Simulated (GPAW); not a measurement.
```xyz
4
Lattice="3.993 0.000 0.000 -1.997 3.458 0.000 0.000 0.000 19.269" Properties=species:S:1:pos:R:3 subject="Screening of a field by In2SSe monolayer" method="GPAW, PAW setups; slab in vacuum (and 2 further levels or steps)" program="GPAW 26.7.0" settings_of_one_run="mode pw, cutoff 400 eV, PBE, k mesh (9, 9), fermi-dirac smearing, smearing width 0.05 eV, nbands 160, dipole on, probe 4.8 Å, vac 7 Å" cost="9 runs, 25 min in all on 1 thread of Arm Neoverse V1, shared host (the runs of this entry)" notes="The levels nearest the Fermi level on the mesh lie 1.54 eV apart, so the slab is gapped there: the smearing puts the Fermi level inside the gap, and from either face the ionisation energy is the work function plus 0.84 eV. Both are Kohn-Sham levels on the mesh, and semilocal gaps are too small, so the affinity tends to come out too large and the ionisation energy too small. The relaxation of atoms and cell ran in a fully periodic cell without the dipole layer, so the atoms of this polar layer felt a small spurious field. The layer’s cell and atoms come from the relaxation; spin-orbit coupling and temperature are left out." work_function_upper_and_lower_face_fermi_level_placed_in_the_gap_by_the_smearing="5.416 and 5.199 eV" ionisation_energy_from_the_upper_face_highest_filled_level_on_the_mesh="6.25 eV" electron_affinity_from_the_upper_face_lowest_empty_kohn_sham_level_on_the_mesh="4.72 eV" dipole_along_the_normal="-0.0165 e Å" induced_dipole_per_field="0.536 e Å per V/Å" out_of_plane_polarisability_per_area_alpha_eps_0_a="7.02 Å"
Se    0.000    2.305    7.000
In    0.000    0.000    8.320
In    0.000    0.000   11.136
S     0.000    2.305   12.269
```

[Logs are printed without paths, hosts, clocks, repeated set-up lines and the standing remarks that a program may print on its own settings, such as how far it seeks lower states.]

[Hosts, paths, dates, database ids (printed as entryN), source tags and the programs' standing remarks are cut or masked in the printed files.]
